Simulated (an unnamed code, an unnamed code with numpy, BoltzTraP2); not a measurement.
# Band extrema and thermoelectric coefficients of LiTlCl2 (invented, alpha-NaFeO2 type), part 4 of 4

How do electrons and holes move in LiTlCl2 (invented, alpha-NaFeO2 type)? Find the band edges, their curvature and the transport coefficients against doping.

unnamed code; DFT PBEsol, scalar-relativistic, plane waves, PAW.

So far. Step 9 (Curvature at the band edges): The refined gap is 2.034 eV, 139 meV under the value on the ground-state mesh, which misses an extremum. Spin–orbit coupling is left out, and with these heavy atoms it can move the edges and change the masses. Step 10 (Transport from the interpolated bands): The thermal density-of-states mass of electrons, 0.95 mₑ, agrees with 0.94 mₑ from the curvature and the valley count.

### Step 11. The same bands in BoltzTraP2

BoltzTraP2 reads the same dense bands, as an independent check.

This step: DFT PBEsol, scalar-relativistic, plane waves, PAW; rigid bands, constant relaxation time (BoltzTraP2 26.3.1).

Command:

```
$ btp2 -vv -n 2 interpolate -m 8 -e -0.11 -E 0.11 boltztrap.boltztrap
$ btp2 -vv -n 2 integrate interpolation.bt2 300:1000:300
```

Numbers of over 12 decimals in the logs are rounded to 6 here.

What it wrote:

```text
[... loader messages cut ...]
INFO    │ successfully loaded a VASP calculation
INFO    │ Fermi energy: 0.191295
INFO    │ Number of independent second-order linear response tensors: 2
INFO    │ Nvalence (before BANDANA) = 30.0
INFO    │ BANDANA output
INFO    │ 9 0.018155 0.082636 True
INFO    │ 10 0.034948 0.100005 True
INFO    │ 11 0.053225 0.100136 True
INFO    │ 12 0.060637 0.107779 True
INFO    │ 13 0.079913 0.107801 True
INFO    │ 14 0.100568 0.153923 True
INFO    │ 15 0.228668 0.330264 True
INFO    │ 16 0.278401 0.404474 True
INFO    │ Nvalence (after BANDANA chops off low and high lying bands) = 12.0
INFO    │ there are 580 irreducible k points in the input
INFO    │ 4640 irreducible k points have been requested
INFO    │ 12 unique rotations
INFO    │ 55680 total k points in the sphere
INFO    │ 4845 irreducible k points have been generated
INFO    │ the interpolation took 1.55 s
INFO    │ about to save the results to <dir>
INFO    │ saving the results took 0.26 s
INFO    │ successfully loaded a BT2 calculation
INFO    │ Fermi energy: 0.191295
INFO    │ sucessfully loaded interpolation.bt2
INFO    │ rebuilding the bands took 2.61 s
INFO    │ computing the DOS took 1.56 s
INFO    │ smoothing the DOS took 0.000665 s
INFO    │ Temperatures: [300. 600. 900.]
INFO    │ Fermi level from DFT: 0.191295
INFO    │ Refined Fermi level: 0.191167
INFO    │ Intrinsic chemical potential for each T: [0.19116734 0.19116734 0.19116734]
INFO    │ Chemical potentials: [0.04453401 0.04500855 0.0454831  0.04595764 0.04643218 0.04690672
INFO    │  ...
INFO    │ computing the FD moments took 0.27 s
INFO    │ trace output file: interpolation.trace
INFO    │ conductivity/seebeck output file: interpolation.condtens
INFO    │ Hall coefficient output file: interpolation.halltens
INFO    │ JSON output file: interpolation.btj
```

The job ended after 11 s (2 threads of Intel Xeon Platinum 8375C at 2.90GHz (Ice Lake), shared host; peak memory 0.9 GiB; 15 s of CPU time).

Resolved: 1.6 or more steps of the interpolation mesh to the thermal or Fermi wavevector, and some 400 points in the thermal shell; interpolated between the rows of .condtens and .halltens to the stated doping; y agrees with x. Transport, by row:

| T (K) | doping (cm^-3, + holes) | mu - E_VBM (eV) | S x (uV/K) | S z (uV/K) | sigma/tau x (1/(Ω m s)) | sigma/tau z (1/(Ω m s)) | kappa_e/tau x (W/(m K s)) | kappa_e/tau z (W/(m K s)) | R_H xyz, B along z (cm³/C) | resolved by the mesh |
| --- | --- | --- | --- | --- | --- | --- | --- | --- | --- | --- |
| 300 | -1.00e21 | 2.376 | -32.6 | -26.5 | 5.51e19 | 4.59e19 | 4.03e14 | 3.27e14 | -0.00558 | yes |
| 300 | -3.00e20 | 2.194 | -66.8 | -61.9 | 1.79e19 | 1.68e19 | 1.23e14 | 1.15e14 | -0.0191 | yes |
| 300 | -1.00e20 | 2.107 | -120 | -116.3 | 6.15e18 | 6.15e18 | 3.91e13 | 3.70e13 | -0.058 | yes |
| 300 | -3.00e19 | 2.052 | -204.5 | -202.4 | 1.89e18 | 1.89e18 | 1.10e13 | 1.08e13 | -0.192 | yes |
| 300 | -1.00e19 | 2.016 | -293.4 | -289.4 | 6.32e17 | 6.39e17 | 3.54e12 | 3.58e12 | -0.579 | yes |
| 300 | -1.00e18 | 1.953 | -489.2 | -484 | 6.30e16 | 6.44e16 | 3.48e11 | 3.55e11 | -5.82 | yes |
| 300 | 1.00e18 | 0.0843 | 500.3 | 489.2 | 1.51e16 | 8.72e16 | 8.81e10 | 4.50e11 | 6.24 | yes |
| 300 | 1.00e19 | 0.0217 | 305.2 | 293.5 | 1.50e17 | 8.65e17 | 8.92e11 | 4.54e12 | 0.626 | yes |
| 300 | 3.00e19 | -0.0135 | 217 | 204.4 | 4.51e17 | 2.55e18 | 2.74e12 | 1.39e13 | 0.21 | yes |
| 300 | 1.00e20 | -0.0666 | 132.3 | 117.9 | 1.51e18 | 8.04e18 | 9.75e12 | 4.75e13 | 0.0634 | yes |
| 300 | 3.00e20 | -0.1486 | 74.1 | 59.2 | 4.62e18 | 2.11e19 | 3.16e13 | 1.38e14 | 0.0212 | yes |
| 300 | 1.00e21 | -0.3127 | 43.6 | 26 | 1.53e19 | 4.92e19 | 1.17e14 | 3.62e14 | 0.00651 | yes |
| 600 | -1.00e21 | 2.367 | -65 | -51.9 | 5.48e19 | 4.45e19 | 7.64e14 | 5.76e14 | -0.00554 | yes |
| 600 | -3.00e20 | 2.179 | -122 | -112.5 | 1.76e19 | 1.62e19 | 2.24e14 | 1.92e14 | -0.019 | yes |
| 600 | -1.00e20 | 2.078 | -196.6 | -188.1 | 6.02e18 | 5.75e18 | 7.18e13 | 6.35e13 | -0.0575 | yes |
| 600 | -3.00e19 | 1.999 | -292 | -284.2 | 1.83e18 | 1.77e18 | 2.10e13 | 1.88e13 | -0.192 | yes |
| 600 | -1.00e19 | 1.937 | -384.2 | -376.5 | 6.11e17 | 5.95e17 | 6.93e12 | 6.22e12 | -0.576 | yes |
| 600 | -1.00e18 | 1.815 | -581.4 | -573.8 | 6.12e16 | 5.97e16 | 6.88e11 | 6.20e11 | -5.77 | yes |
| 600 | 1.00e18 | 0.2248 | 600.6 | 575.3 | 1.52e16 | 7.64e16 | 1.93e11 | 7.55e11 | 6.34 | yes |
| 600 | 1.00e19 | 0.1037 | 403.5 | 377.9 | 1.52e17 | 7.59e17 | 1.95e12 | 7.59e12 | 0.634 | yes |
| 600 | 3.00e19 | 0.0424 | 311.3 | 285.4 | 4.56e17 | 2.25e18 | 5.93e12 | 2.29e13 | 0.212 | yes |
| 600 | 1.00e20 | -0.035 | 215.9 | 188.7 | 1.52e18 | 7.19e18 | 2.05e13 | 7.70e13 | 0.0637 | yes |
| 600 | 3.00e20 | -0.1309 | 142.4 | 112.7 | 4.59e18 | 1.93e19 | 6.74e13 | 2.32e14 | 0.0214 | yes |
| 600 | 1.00e21 | -0.2906 | 101 | 66.4 | 1.51e19 | 4.70e19 | 2.57e14 | 7.35e14 | 0.00643 | yes |
| 900 | -1.00e21 | 2.352 | -95.8 | -73.8 | 5.38e19 | 4.20e19 | 1.08e15 | 7.06e14 | -0.00551 | yes |
| 900 | -3.00e20 | 2.153 | -165.9 | -150.3 | 1.72e19 | 1.52e19 | 3.17e14 | 2.39e14 | -0.0188 | yes |
| 900 | -1.00e20 | 2.032 | -248.1 | -234.2 | 5.86e18 | 5.35e18 | 1.03e14 | 8.08e13 | -0.057 | yes |
| 900 | -3.00e19 | 1.925 | -347.1 | -333.7 | 1.77e18 | 1.64e18 | 3.06e13 | 2.42e13 | -0.19 | yes |
| 900 | -1.00e19 | 1.836 | -440.3 | -427.1 | 5.92e17 | 5.50e17 | 1.02e13 | 8.07e12 | -0.572 | yes |
| 900 | -1.00e18 | 1.656 | -638 | -625 | 5.93e16 | 5.52e16 | 1.01e12 | 8.06e11 | -5.72 | yes |
| 900 | 1.00e18 | 0.3911 | 675.5 | 635.1 | 1.51e16 | 6.51e16 | 3.39e11 | 1.07e12 | 6.35 | yes |
| 900 | 1.00e19 | 0.2111 | 477.9 | 437.4 | 1.51e17 | 6.48e17 | 3.40e12 | 1.07e13 | 0.636 | yes |
| 900 | 3.00e19 | 0.1228 | 385.1 | 344.2 | 4.52e17 | 1.92e18 | 1.03e13 | 3.22e13 | 0.212 | yes |
| 900 | 1.00e20 | 0.0189 | 287.4 | 245.9 | 1.51e18 | 6.19e18 | 3.47e13 | 1.08e14 | 0.0636 | yes |
| 900 | 3.00e20 | -0.0935 | 209.2 | 166.3 | 4.50e18 | 1.69e19 | 1.07e14 | 3.24e14 | 0.0212 | yes |
| 900 | 1.00e21 | -0.2536 | 150.8 | 110.8 | 1.46e19 | 4.35e19 | 3.38e14 | 9.86e14 | 0.00629 | yes |

Where its mesh resolves the carriers it lies within 2 µV/K of the own sums, in the mean over directions.

### Step 12. Transport again, with the gap or the interpolation changed

Another number of star functions tests whether the interpolation has settled.

This step: DFT PBEsol, scalar-relativistic, plane waves, PAW (unnamed code with numpy post-processing).

This step gave:

* electron density-of-states mass at 300 K: 0.954 m_e, all valleys; rough where light

Mean of the diagonal. Seebeck coefficient against n-type doping:

| n-type doping (cm^-3) | 300 K (μV/K) | 600 K (μV/K) | 900 K (μV/K) |
| --- | --- | --- | --- |
| 1.0e17 | -685 | -778 | -832 |
| 1.0e18 | -487 | -579 | -634 |
| 3.0e18 | -393 | -485 | -539 |
| 1.0e19 | -292 | -382 | -436 |
| 3.0e19 | -204 | -290 | -343 |
| 1.0e20 | -120 | -194 | -244 |
| 3.0e20 | -64.6 | -119 | -161 |
| 1.0e21 | -30.7 | -60.7 | -88.5 |

Mean of the diagonal. Table of Seebeck coefficient by p-type doping:

| p-type doping (cm^-3) | 300 K (μV/K) | 600 K (μV/K) | 900 K (μV/K) |
| --- | --- | --- | --- |
| 1.0e17 | 696 | 791 | 860 |
| 1.0e18 | 498 | 592 | 662 |
| 3.0e18 | 404 | 498 | 568 |
| 1.0e19 | 302 | 395 | 464 |
| 3.0e19 | 213 | 303 | 372 |
| 1.0e20 | 127 | 207 | 274 |
| 3.0e20 | 69.5 | 133 | 195 |
| 1.0e21 | 37.4 | 89.3 | 138 |

Settings: bands on 18×18×18 points, 7668 star functions (12 a point), sums on 120×120×120; no shift of the gap.

For p-type 1e18 cm⁻³ at 900 K the Seebeck coefficient goes from 662 to 662 µV/K.

### Step 13. Another input tried, k-mesh 10×10×10

In this try the input is made faulty on purpose, to show what that does.

An input tried on the way.

This step: DFT PBEsol, scalar-relativistic, plane waves, PAW (unnamed code).

input.yaml reads:

```yaml
crystal:
  lattice:
    - [1.9318301906, 1.1153426806, 7.0892986325]
    - [-1.9318301906, 1.1153426806, 7.0892986325]
    - [0.0, -2.2306853611, 7.0892986325]
  atoms:
    - { symbol: Li, position: [1.0, 0.0, 0.0] }
    - { symbol: Tl, position: [0.5, 0.5, 0.5] }
    - { symbol: Cl, position: [0.2691235704, 0.2691235704, 0.2691235704] }
    - { symbol: Cl, position: [0.7308764296, 0.7308764296, 0.7308764296] }
kpoints:
  mp_grid: { grid: [10, 10, 10] }
hamiltonian:
  xc: pbesol
scf:
  occupations: { method: fixed }
output:
  forces: true
  stress: true
  eigenvalues: true
  boltztrap: { nscf_kmesh: [0, 12, 12] }
```

Command:

```
$ dft run input.yaml --threads 2 --pin off --max-ram 5120MiB --backend cpu --events-out ev --progress --plain --runs-dir out
```

What it wrote:

```text
Error: YAML parse error: error: line 21 column 29: invalid value: integer `0`, expected a nonzero u8
  --> <input>:21:29
   |
19 |   stress: true
20 |   eigenvalues: true
21 |   boltztrap: { nscf_kmesh: [0, 12, 12] }
   |                             ^ invalid value: integer `0`, expected a nonzero u8
```

Elapsed: 0.02 s, on 2 threads; peak memory 0.03 GiB.

The program refused the input before any cycle.

The program's message: “Error: YAML parse error: error: line 21 column 29: invalid value: integer `0`, expected a nonzero u8
  --> <input>:21:29
   |
19 |   stress: true
20 |   eigenvalues: true
21 |   boltztrap: { nscf_kmes …”

The fault put into the input: a mesh division of zero.

### Step 14. A request that does not fit, k-mesh 10×10×10

In this try the input is made faulty on purpose, to show what that does.

Changes to input.yaml since step 13:

```diff
@@ -20,2 +20,2 @@
   eigenvalues: true
-  boltztrap: { nscf_kmesh: [0, 12, 12] }
+  boltztrap: { nscf_kmesh: { kspacing: 0.1 } }
```

What it wrote:

```text
Error: YAML parse error: error: line 21 column 28: expected sequence start
  --> <input>:21:28
   |
19 |   stress: true
20 |   eigenvalues: true
21 |   boltztrap: { nscf_kmesh: { kspacing: 0.1 } }
   |                            ^ expected sequence start
```

Wall time 0.02 s (2 threads); peak memory 0.031 GiB.

The program refused the input before any cycle.

The program's message: “Error: YAML parse error: error: line 21 column 28: expected sequence start
  --> <input>:21:28
   |
19 |   stress: true
20 |   eigenvalues: true
21 |   boltztrap: { nscf_kmesh: { kspacing: 0.1 } } …”

The fault put into the input: a spacing typed where the band mesh wants three integers.

### Step 15. Summary of results

| Quantity | Value |
| --- | --- |
| gap | 2.034 eV, indirect |
| valence-band maximum | T |
| conduction-band minimum | F |
| electron masses (mₑ) | 0.291, 0.556, 0.571 |
| electron valleys | 3 |
| hole masses (mₑ) | 0.281, 1.95, 1.95 |
| Seebeck coefficient at 300 K, n-type 1e19 cm⁻³ (x, y, z) | -293, -293, -290 µV/K |
| Seebeck coefficient at 300 K, p-type 1e19 cm⁻³ (x, y, z) | 306, 306, 293 µV/K |

What this shows: LiTlCl2 (invented, alpha-NaFeO2 type) has an indirect gap of 2.03 eV at this level, from T to F, with conductivity masses of 0.43 mₑ (from the curvature) for electrons and 0.65 mₑ for holes. The conduction valley is anisotropic: its heaviest mass is 2.0 times its lightest. At 1e20 cm⁻³ and 300 K the power factor over τ is larger for electrons, by a factor of 1.6; equal relaxation times are assumed, which favours heavy bands. BoltzTraP2 and the finer own interpolation differ by 0 µV/K in the median over 36 shared points, 1 at most. Between 1e17 and 1e18 cm⁻³ the Seebeck coefficient of holes falls by 198 µV/K, the (k/e) ln 10 = 198 µV/K a decade of a non-degenerate gas. The Lorenz number goes from 1.77 there (1.86 for one parabolic band at constant τ) to 2.49 at 1e21 cm⁻³, near the degenerate limit of 2.44, in 1e-8 V²/K². Semilocal functionals usually give gaps that are too small, and light masses that are too light along with them. Spin–orbit coupling is left out, which can shift and split bands of the heavier elements. The structure was built on a prototype and is not known to exist; its stability against other structures was not tested.

[Launcher and loader lines and one remark on files are left out of these logs.]

[Logs are printed without paths, hosts, clocks, repeated set-up lines and the standing remarks that a program may print on its own settings, such as how far it seeks lower states.]

[Hosts, paths, dates, database ids (printed as entryN), source tags and the programs' standing remarks are cut or masked in the printed files.]
